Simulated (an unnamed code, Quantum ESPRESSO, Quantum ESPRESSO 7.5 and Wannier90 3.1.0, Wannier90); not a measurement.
**straight Pb chain, spacing 2.90 Å: Wannier functions and conductance**

Wanted: localised orbitals and the quantum conductance of this wire: straight Pb chain, spacing 2.90 Å.

Calculated with Quantum ESPRESSO 7.5 and Wannier90 3.1.0; plane-wave DFT, PBE, GBRV ultrasoft pseudopotentials (cross-check by the unnamed code with PAW datasets).

### 1. Set-up

The cell holds 1 atom: 1 Pb. Its edges and angles: a = 8.000 Å, b = 8.000 Å, c = 2.900 Å, α = 90.0°, β = 90.0°, γ = 90.0°. Vacuum lies along a and b. The structure's axis is c.

### 2. Self-consistent run

Contents of scf.in:

```
&control
  prefix = 'scf'
  outdir = './out'
  pseudo_dir = './pseudo'
  calculation = 'scf'
  tprnfor = .true.
/
&system
  ibrav = 0
  nat = 1
  ntyp = 1
  ecutwfc = 34
  ecutrho = 170
  occupations = 'smearing'
  smearing = 'mv'
  degauss = 0.005
/
&electrons
  conv_thr = 1e-07
  mixing_beta = 0.4
  electron_maxstep = 120
  mixing_mode = 'local-TF'
/
ATOMIC_SPECIES
  Pb  207.2000  pb_pbe_v1.uspp.F.UPF
CELL_PARAMETERS angstrom
  8.00000000000000 0.00000000000000 0.00000000000000
  0.00000000000000 8.00000000000000 0.00000000000000
  0.00000000000000 0.00000000000000 2.90000000000000
ATOMIC_POSITIONS crystal
  Pb  0.000000000000 0.000000000000 0.000000000000
K_POINTS automatic
  1 1 24 0 0 0
```

On the command line:

```bash
> OMP_NUM_THREADS=1 mpirun -n 4 pw.x -nk 2 -in scf.in > scf.out
```

What it wrote:

```text
Program PWSCF v.7.5 starts
[citation notice left out]

     Parallel version (MPI & OpenMP), running on       4 processor cores
     Number of MPI processes:                 4
     Threads/MPI process:                     1

     MPI processes distributed on     1 nodes
[...]
Current dimensions of program PWSCF are:
     Max number of different atomic species (ntypx) = 10
     Max number of k-points (npk) =  40000
     Max angular momentum in pseudopotentials (lmaxx) =  4
     Message from routine setup:
     using ibrav=0 with symmetry is DISCOURAGED, use correct ibrav instead

     K-points division:     npool     =       2
     R & G space division:  proc/nbgrp/npool/nimage =       2
     Subspace diagonalization in iterative solution of the eigenvalue problem:
     a serial algorithm will be used

     Parallelization info
     --------------------
     sticks:   dense  smooth     PW     G-vecs:    dense   smooth      PW
     Min        1546    1234    374                23441    16768    2775
     Max        1547    1235    375                23442    16769    2776
     Sum        3093    2469    749                46883    33537    5551

     Using Slab Decomposition

     bravais-lattice index     =            0
     lattice parameter (alat)  =      15.1178  a.u.
     unit-cell volume          =    1252.4909 (a.u.)^3
     number of atoms/cell      =            1
     number of atomic types    =            1
     number of electrons       =        14.00
     number of Kohn-Sham states=           11
     kinetic-energy cutoff     =      34.0000  Ry
     charge density cutoff     =     170.0000  Ry
     scf convergence threshold =      1.0E-07
     mixing beta               =       0.4000
     number of iterations used =            8  local-TF  mixing
     Exchange-correlation= SLA  PW   PBE  PBE
                           (   1   4   3   4   0   0   0)

     celldm(1)=  15.117809  celldm(2)=   0.000000  celldm(3)=   0.000000
     celldm(4)=   0.000000  celldm(5)=   0.000000  celldm(6)=   0.000000

     crystal axes: (cart. coord. in units of alat)
               a(1) = (   1.000000   0.000000   0.000000 )
               a(2) = (   0.000000   1.000000   0.000000 )
               a(3) = (   0.000000   0.000000   0.362500 )

     reciprocal axes: (cart. coord. in units 2 pi/alat)
               b(1) = (  1.000000  0.000000  0.000000 )
               b(2) = (  0.000000  1.000000  0.000000 )
               b(3) = (  0.000000  0.000000  2.758621 )

     PseudoPot. # 1 for Pb read from file:
     ./pseudo/pb_pbe_v1.uspp.F.UPF
     Pseudo is Ultrasoft + core correction, Zval = 14.0
     Generated by new atomic code, or converted to UPF format
     Using radial grid of  899 points,  6 beta functions with:
                l(1) =   0
                l(2) =   0
                l(3) =   1
                l(4) =   1
                l(5) =   2
                l(6) =   2
     Q(r) pseudized with  6 coefficients,  rinner =    1.000   1.000   1.000
                                                       1.000   1.000

     atomic species   valence    mass     pseudopotential
     Pb               14.00   207.20000     Pb( 1.00)

     16 Sym. Ops., with inversion, found

   Cartesian axes

     site n.     atom                  positions (alat units)
         1        Pb     tau(   1) = (   0.0000000   0.0000000   0.0000000  )

     number of k points=    13  Marzari-Vanderbilt smearing, width (Ry)=  0.0050
                       cart. coord. in units 2pi/alat
        k(    1) = (   0.0000000   0.0000000   0.0000000), wk =   0.0833333
        k(    2) = (   0.0000000   0.0000000   0.1149425), wk =   0.1666667
        k(    3) = (   0.0000000   0.0000000   0.2298851), wk =   0.1666667
        k(    4) = (   0.0000000   0.0000000   0.3448276), wk =   0.1666667
        k(    5) = (   0.0000000   0.0000000   0.4597701), wk =   0.1666667
        k(    6) = (   0.0000000   0.0000000   0.5747126), wk =   0.1666667
        k(    7) = (   0.0000000   0.0000000   0.6896552), wk =   0.1666667
        k(    8) = (   0.0000000   0.0000000   0.8045977), wk =   0.1666667
        k(    9) = (   0.0000000   0.0000000   0.9195402), wk =   0.1666667
        k(   10) = (   0.0000000   0.0000000   1.0344828), wk =   0.1666667
[...]
k(   13) = (   0.0000000   0.0000000  -1.3793103), wk =   0.0833333

     Dense  grid:    46883 G-vectors     FFT dimensions: (  64,  64,  24)

     Smooth grid:    33537 G-vectors     FFT dimensions: (  60,  60,  24)

     Estimated max dynamical RAM per process >      51.14 MB

     Estimated total dynamical RAM >     193.10 MB

     Check: negative core charge=   -0.000002

     Initial potential from superposition of free atoms

     starting charge      13.9976, renormalised to      14.0000

     negative rho (up, down):  1.558E-02 0.000E+00
     Starting wfcs are    9 randomized atomic wfcs +    2 random wfcs

     total cpu time spent up to now is        1.4 secs

     per-process dynamical memory:    20.7 Mb

     Self-consistent Calculation

     iteration #  1     ecut=    34.00 Ry     beta= 0.40
     Davidson diagonalization with overlap
     ethr =  1.00E-02,  avg # of iterations =  7.6

     Threshold (ethr) on eigenvalues was too large:
     Diagonalizing with lowered threshold

     Davidson diagonalization with overlap
     ethr =  6.53E-05,  avg # of iterations =  4.9

     negative rho (up, down):  1.552E-02 0.000E+00

     total cpu time spent up to now is        2.9 secs

     total energy              =    -164.06411001 Ry
     estimated scf accuracy    <       0.01017781 Ry

     iteration #  2     ecut=    34.00 Ry     beta= 0.40
[...]
negative rho (up, down):  1.593E-02 0.000E+00

[...]
total energy              =    -164.06116195 Ry
     estimated scf accuracy    <       0.00615034 Ry

     iteration #  3     ecut=    34.00 Ry     beta= 0.40
[...]
negative rho (up, down):  1.595E-02 0.000E+00

[...]
total energy              =    -164.06175218 Ry
     estimated scf accuracy    <       0.00057829 Ry

     iteration #  4     ecut=    34.00 Ry     beta= 0.40
[...]
negative rho (up, down):  1.610E-02 0.000E+00

[...]
total energy              =    -164.06179892 Ry
     estimated scf accuracy    <       0.00013935 Ry

     iteration #  5     ecut=    34.00 Ry     beta= 0.40
[...]
negative rho (up, down):  1.643E-02 0.000E+00

[...]
total energy              =    -164.06184067 Ry
     estimated scf accuracy    <       0.00002247 Ry

     iteration #  6     ecut=    34.00 Ry     beta= 0.40
[...]
negative rho (up, down):  1.656E-02 0.000E+00

[...]
total energy              =    -164.06184791 Ry
     estimated scf accuracy    <       0.00000101 Ry

     iteration #  7     ecut=    34.00 Ry     beta= 0.40
[...]
negative rho (up, down):  1.665E-02 0.000E+00

[...]
total energy              =    -164.06184952 Ry
     estimated scf accuracy    <       0.00000022 Ry

     iteration #  8     ecut=    34.00 Ry     beta= 0.40
[...]
negative rho (up, down):  1.667E-02 0.000E+00

[...]
End of self-consistent calculation

          k = 0.0000 0.0000 0.0000 (  4167 PWs)   bands (ev):

   -19.0840 -18.4723 -18.4719 -18.1907 -18.1907 -11.0877  -2.2859  -2.2859
     1.0467   2.4856   3.8351

          k = 0.0000 0.0000 0.1149 (  4159 PWs)   bands (ev):

   -19.0646 -18.4714 -18.4709 -18.1988 -18.1988 -11.0577  -2.2482  -2.2482
     1.0769   2.5159   3.8645

          k = 0.0000 0.0000 0.2299 (  4139 PWs)   bands (ev):

   -19.0078 -18.4686 -18.4682 -18.2224 -18.2224 -10.9671  -2.1357  -2.1357
     1.1675   2.6068   3.9534

          k = 0.0000 0.0000 0.3448 (  4178 PWs)   bands (ev):

   -18.9173 -18.4643 -18.4639 -18.2598 -18.2598 -10.8141  -1.9507  -1.9507
     1.3183   2.7583   4.0988

          k = 0.0000 0.0000 0.4598 (  4178 PWs)   bands (ev):

   -18.7988 -18.4587 -18.4582 -18.3079 -18.3079 -10.5962  -1.6970  -1.6970
     1.5285   2.9705   4.3042

          k = 0.0000 0.0000 0.5747 (  4190 PWs)   bands (ev):

   -18.6605 -18.4521 -18.4517 -18.3632 -18.3632 -10.3101  -1.3797  -1.3797
     1.7927   3.1998   3.2433

[...]
the Fermi energy is    -1.6652 ev

!    total energy              =    -164.06184960 Ry
     estimated scf accuracy    <       0.00000004 Ry
     smearing contrib. (-TS)   =      -0.00012254 Ry
     internal energy E=F+TS    =    -164.06172706 Ry

     The total energy is F=E-TS. E is the sum of the following terms:
     one-electron contribution =    -151.09291494 Ry
     hartree contribution      =      79.76693733 Ry
     xc contribution           =     -63.28438116 Ry
     ewald contribution        =     -29.45136829 Ry

     convergence has been achieved in   8 iterations

     negative rho (up, down):  1.667E-02 0.000E+00

     Forces acting on atoms (cartesian axes, Ry/au):

     atom    1 type  1   force =     0.00000000    0.00000000    0.00000000

     Total force =     0.000000     Total SCF correction =     0.000000

[...]
=------------------------------------------------------------------------------=
   JOB DONE.
=------------------------------------------------------------------------------=
```

Elapsed: 10 s, on 4 MPI ranks of Intel Xeon at 2.70GHz, shared host; peak memory 0.37 GiB.

Numbers from this step:

```
free energy  : -2232.1752 eV
Fermi energy : -1.665 eV
```

The program's own clock; routines nest. Time by routine:

```csv
routine,wall time (s),calls
PWSCF,8.99,1
electrons,7.44,1
c_bands,3.89,9
cegterg,3.4,63
h_psi,2.89,347
fftw,2.69,4601
vloc_psi,2.67,347
mix_rho,1.46,9
sum_band,1.24,9
init_run,1.14,1
ffts,0.96,713
newd,0.67,9
hinit0,0.43,1
fft,0.43,127
```

The run needed 8 iterations to bring the estimated error under 1e-07 Ry.

### 3. Full uniform mesh without symmetry, with diagonalization = david

A first try, with the settings that serve most slabs.

Contents of nscf.try.in:

```
&control
  prefix = 'nscf'
  outdir = './out'
  pseudo_dir = './pseudo'
  calculation = 'nscf'
/
&system
  ibrav = 0
  nat = 1
  ntyp = 1
  ecutwfc = 34
  ecutrho = 170
  occupations = 'smearing'
  smearing = 'mv'
  degauss = 0.005
  nosym = .true.
  noinv = .true.
  nbnd = 17
/
&electrons
  conv_thr = 1e-09
  mixing_beta = 0.4
  electron_maxstep = 120
  mixing_mode = 'local-TF'
  diago_full_acc = .true.
/
ATOMIC_SPECIES
  Pb  207.2000  pb_pbe_v1.uspp.F.UPF
CELL_PARAMETERS angstrom
  8.00000000000000 0.00000000000000 0.00000000000000
  0.00000000000000 8.00000000000000 0.00000000000000
  0.00000000000000 0.00000000000000 2.90000000000000
ATOMIC_POSITIONS crystal
  Pb  0.000000000000 0.000000000000 0.000000000000
K_POINTS crystal
12
  0.0000000000 0.0000000000 0.0000000000 0.0833333333
  0.0000000000 0.0000000000 0.0833333333 0.0833333333
  0.0000000000 0.0000000000 0.1666666667 0.0833333333
  0.0000000000 0.0000000000 0.2500000000 0.0833333333
  0.0000000000 0.0000000000 0.3333333333 0.0833333333
  0.0000000000 0.0000000000 0.4166666667 0.0833333333
  0.0000000000 0.0000000000 0.5000000000 0.0833333333
  0.0000000000 0.0000000000 0.5833333333 0.0833333333
  0.0000000000 0.0000000000 0.6666666667 0.0833333333
  0.0000000000 0.0000000000 0.7500000000 0.0833333333
  0.0000000000 0.0000000000 0.8333333333 0.0833333333
  0.0000000000 0.0000000000 0.9166666667 0.0833333333
```

On the command line:

```bash
> cp -r out/scf.save out/nscf.save
> cp out/scf.xml out/nscf.xml
> OMP_NUM_THREADS=1 mpirun -n 4 pw.x -nk 1 -in nscf.try.in > nscf.try.out
```

What it wrote:

```text
[banner, memory and clock lines left out]
Program PWSCF v.7.5 starts

          URL

     Atomic positions and unit cell read from directory:
     ./out/nscf.save/

     bravais-lattice index     =            0
     lattice parameter (alat)  =      15.1178  a.u.
     unit-cell volume          =    1252.4909 (a.u.)^3
     number of atoms/cell      =            1
     number of atomic types    =            1
     number of electrons       =        14.00
     number of Kohn-Sham states=           17
     kinetic-energy cutoff     =      34.0000  Ry
     charge density cutoff     =     170.0000  Ry
     Exchange-correlation= SLA  PW   PBE  PBE
                           (   1   4   3   4   0   0   0)

     celldm(1)=  15.117809  celldm(2)=   0.000000  celldm(3)=   0.000000
     celldm(4)=   0.000000  celldm(5)=   0.000000  celldm(6)=   0.000000

     crystal axes: (cart. coord. in units of alat)
               a(1) = (   1.000000   0.000000   0.000000 )
               a(2) = (   0.000000   1.000000   0.000000 )
               a(3) = (   0.000000   0.000000   0.362500 )

     reciprocal axes: (cart. coord. in units 2 pi/alat)
               b(1) = (  1.000000  0.000000  0.000000 )
               b(2) = (  0.000000  1.000000  0.000000 )
               b(3) = (  0.000000  0.000000  2.758621 )

     PseudoPot. # 1 for Pb read from file:
     ./pseudo/pb_pbe_v1.uspp.F.UPF
     Pseudo is Ultrasoft + core correction, Zval = 14.0
     Generated by new atomic code, or converted to UPF format
     Using radial grid of  899 points,  6 beta functions with:
                l(1) =   0
                l(2) =   0
                l(3) =   1
                l(4) =   1
                l(5) =   2
                l(6) =   2
     Q(r) pseudized with  6 coefficients,  rinner =    1.000   1.000   1.000
                                                       1.000   1.000

     atomic species   valence    mass     pseudopotential
     Pb               14.00   207.20000     Pb( 1.00)

     No symmetry found

   Cartesian axes

     site n.     atom                  positions (alat units)
         1        Pb     tau(   1) = (   0.0000000   0.0000000   0.0000000  )

     number of k points=    12  Marzari-Vanderbilt smearing, width (Ry)=  0.0050
                       cart. coord. in units 2pi/alat
        k(    1) = (   0.0000000   0.0000000   0.0000000), wk =   0.1666667
        k(    2) = (   0.0000000   0.0000000   0.2298851), wk =   0.1666667
        k(    3) = (   0.0000000   0.0000000   0.4597701), wk =   0.1666667
        k(    4) = (   0.0000000   0.0000000   0.6896552), wk =   0.1666667
        k(    5) = (   0.0000000   0.0000000   0.9195402), wk =   0.1666667
        k(    6) = (   0.0000000   0.0000000   1.1494253), wk =   0.1666667
        k(    7) = (   0.0000000   0.0000000   1.3793103), wk =   0.1666667
        k(    8) = (   0.0000000   0.0000000   1.6091954), wk =   0.1666667
        k(    9) = (   0.0000000   0.0000000   1.8390805), wk =   0.1666667
        k(   10) = (   0.0000000   0.0000000   2.0689655), wk =   0.1666667
        k(   11) = (   0.0000000   0.0000000   2.2988506), wk =   0.1666667
        k(   12) = (   0.0000000   0.0000000   2.5287356), wk =   0.1666667

     Dense  grid:    46883 G-vectors     FFT dimensions: (  64,  64,  24)

     Smooth grid:    33537 G-vectors     FFT dimensions: (  60,  60,  24)

     Check: negative core charge=   -0.000002

     The potential is recalculated from file :
     ./out/nscf.save/charge-density

     negative rho (up, down):  1.667E-02 0.000E+00
     Starting wfcs are    9 randomized atomic wfcs +    8 random wfcs

     Band Structure Calculation
     Davidson diagonalization with overlap
     c_bands:  2 eigenvalues not converged

 %%%%%%%%%%%%%%%%%%%%%%%%%%%%%%%%%%%%%%%%%%%%%%%%%%%%%%%%%%%%%%%%%%%%%%%%%%%%%%
     Error in routine c_bands (1):
     too many bands are not converged
 %%%%%%%%%%%%%%%%%%%%%%%%%%%%%%%%%%%%%%%%%%%%%%%%%%%%%%%%%%%%%%%%%%%%%%%%%%%%%%

     stopping ...
[the rest left out]
```

It took 11 s on 4 MPI ranks; peak memory 0.21 GiB.

This try failed: “c_bands (1): too many bands are not converged”.

The message: “c_bands (1): too many bands are not converged”. The eigensolver gave up on the fixed potential; another solver (cg) or fewer empty bands usually gets past it.

### 4. Full uniform mesh without symmetry

The cure tried: the slower conjugate-gradient solver, band by band.

Wannier90 needs the states on a whole uniform mesh, listed point by point, without symmetry.

nscf.in, as its differences from the input of step 3:

```diff
@@ -25,2 +25,3 @@
   diago_full_acc = .true.
+  diagonalization = 'cg'
 /
```

On the command line:

```bash
> cp -r out/scf.save out/nscf.save
> cp out/scf.xml out/nscf.xml
> OMP_NUM_THREADS=1 mpirun -n 4 pw.x -nk 1 -in nscf.in > nscf.out
```

What it wrote:

```text
[banner, memory and clock lines left out]
Program PWSCF v.7.5 starts
[citation notice left out]

[...]
bravais-lattice index     =            0
     lattice parameter (alat)  =      15.1178  a.u.
     unit-cell volume          =    1252.4909 (a.u.)^3
     number of atoms/cell      =            1
     number of atomic types    =            1
     number of electrons       =        14.00
     number of Kohn-Sham states=           17
     kinetic-energy cutoff     =      34.0000  Ry
     charge density cutoff     =     170.0000  Ry
     Exchange-correlation= SLA  PW   PBE  PBE
                           (   1   4   3   4   0   0   0)

[...]
PseudoPot. # 1 for Pb read from file:
     ./pseudo/pb_pbe_v1.uspp.F.UPF
     Pseudo is Ultrasoft + core correction, Zval = 14.0
     Generated by new atomic code, or converted to UPF format
     Using radial grid of  899 points,  6 beta functions with:
                l(1) =   0
                l(2) =   0
                l(3) =   1
                l(4) =   1
                l(5) =   2
                l(6) =   2
     Q(r) pseudized with  6 coefficients,  rinner =    1.000   1.000   1.000
                                                       1.000   1.000

     atomic species   valence    mass     pseudopotential
     Pb               14.00   207.20000     Pb( 1.00)

     No symmetry found

[...]
number of k points=    12  Marzari-Vanderbilt smearing, width (Ry)=  0.0050
[...]
Dense  grid:    46883 G-vectors     FFT dimensions: (  64,  64,  24)

     Smooth grid:    33537 G-vectors     FFT dimensions: (  60,  60,  24)

     Check: negative core charge=   -0.000002

     The potential is recalculated from file :
     ./out/nscf.save/charge-density

     negative rho (up, down):  1.667E-02 0.000E+00
     Starting wfcs are    9 randomized atomic wfcs +    8 random wfcs

     Band Structure Calculation
     CG style diagonalization

     ethr =  7.14E-12,  avg # of iterations = 46.0

     End of band structure calculation

          k = 0.0000 0.0000 0.0000 (  4167 PWs)   bands (ev):

   -19.0831 -18.4709 -18.4705 -18.1896 -18.1896 -11.0872  -2.2855  -2.2855
     1.0483   2.4868   3.8357   4.0223   4.0223   4.4432   6.5222   6.9005
     6.9005

          k = 0.0000 0.0000 0.2299 (  4139 PWs)   bands (ev):

   -19.0069 -18.4672 -18.4669 -18.2213 -18.2213 -10.9666  -2.1352  -2.1352
     1.1691   2.6080   3.9530   4.1494   4.1494   4.5618   6.5168   7.0310
     7.0310

[...]
the Fermi energy is    -1.6642 ev
     (compare with:    -1.6652 eV, computed in scf)

[...]
```

Run time: 12 s. Hardware: 4 MPI ranks; peak memory 0.21 GiB.

Numbers from this step:

| Item | Value |
| --- | --- |
| Fermi energy | -1.664 eV |

The program's own clock; routines nest. Time by routine:

```
     routine  wall time (s)  calls
       PWSCF          10.99      1
   electrons           9.94      1
     c_bands           9.94      1
    ccgdiagg           9.16     52
       h_psi           7.93   8491
     hs_1psi           7.47   8439
    vloc_psi           6.92   8491
        fftw           6.38  18646
      calbec           0.84  16930
    init_run           0.83      1
      wfcrot           0.76     52
h_psi:calbec           0.61   8491
      s_1psi           0.45   8439
      hinit0           0.38      1
```

[end of part 1 of 5]

[Logs are printed without paths, hosts, clocks, repeated set-up lines and the standing remarks that a program may print on its own settings, such as how far it seeks lower states.]

[Hosts, paths, dates, database ids (printed as entryN), source tags and the programs' standing remarks are cut or masked in the printed files.]

[Maps of the electrostatic potential energy from the unnamed code leave out the sawtooth potential of an applied field or a dipole correction, so their vacuum need not be flat; planar profiles and work functions include it.]
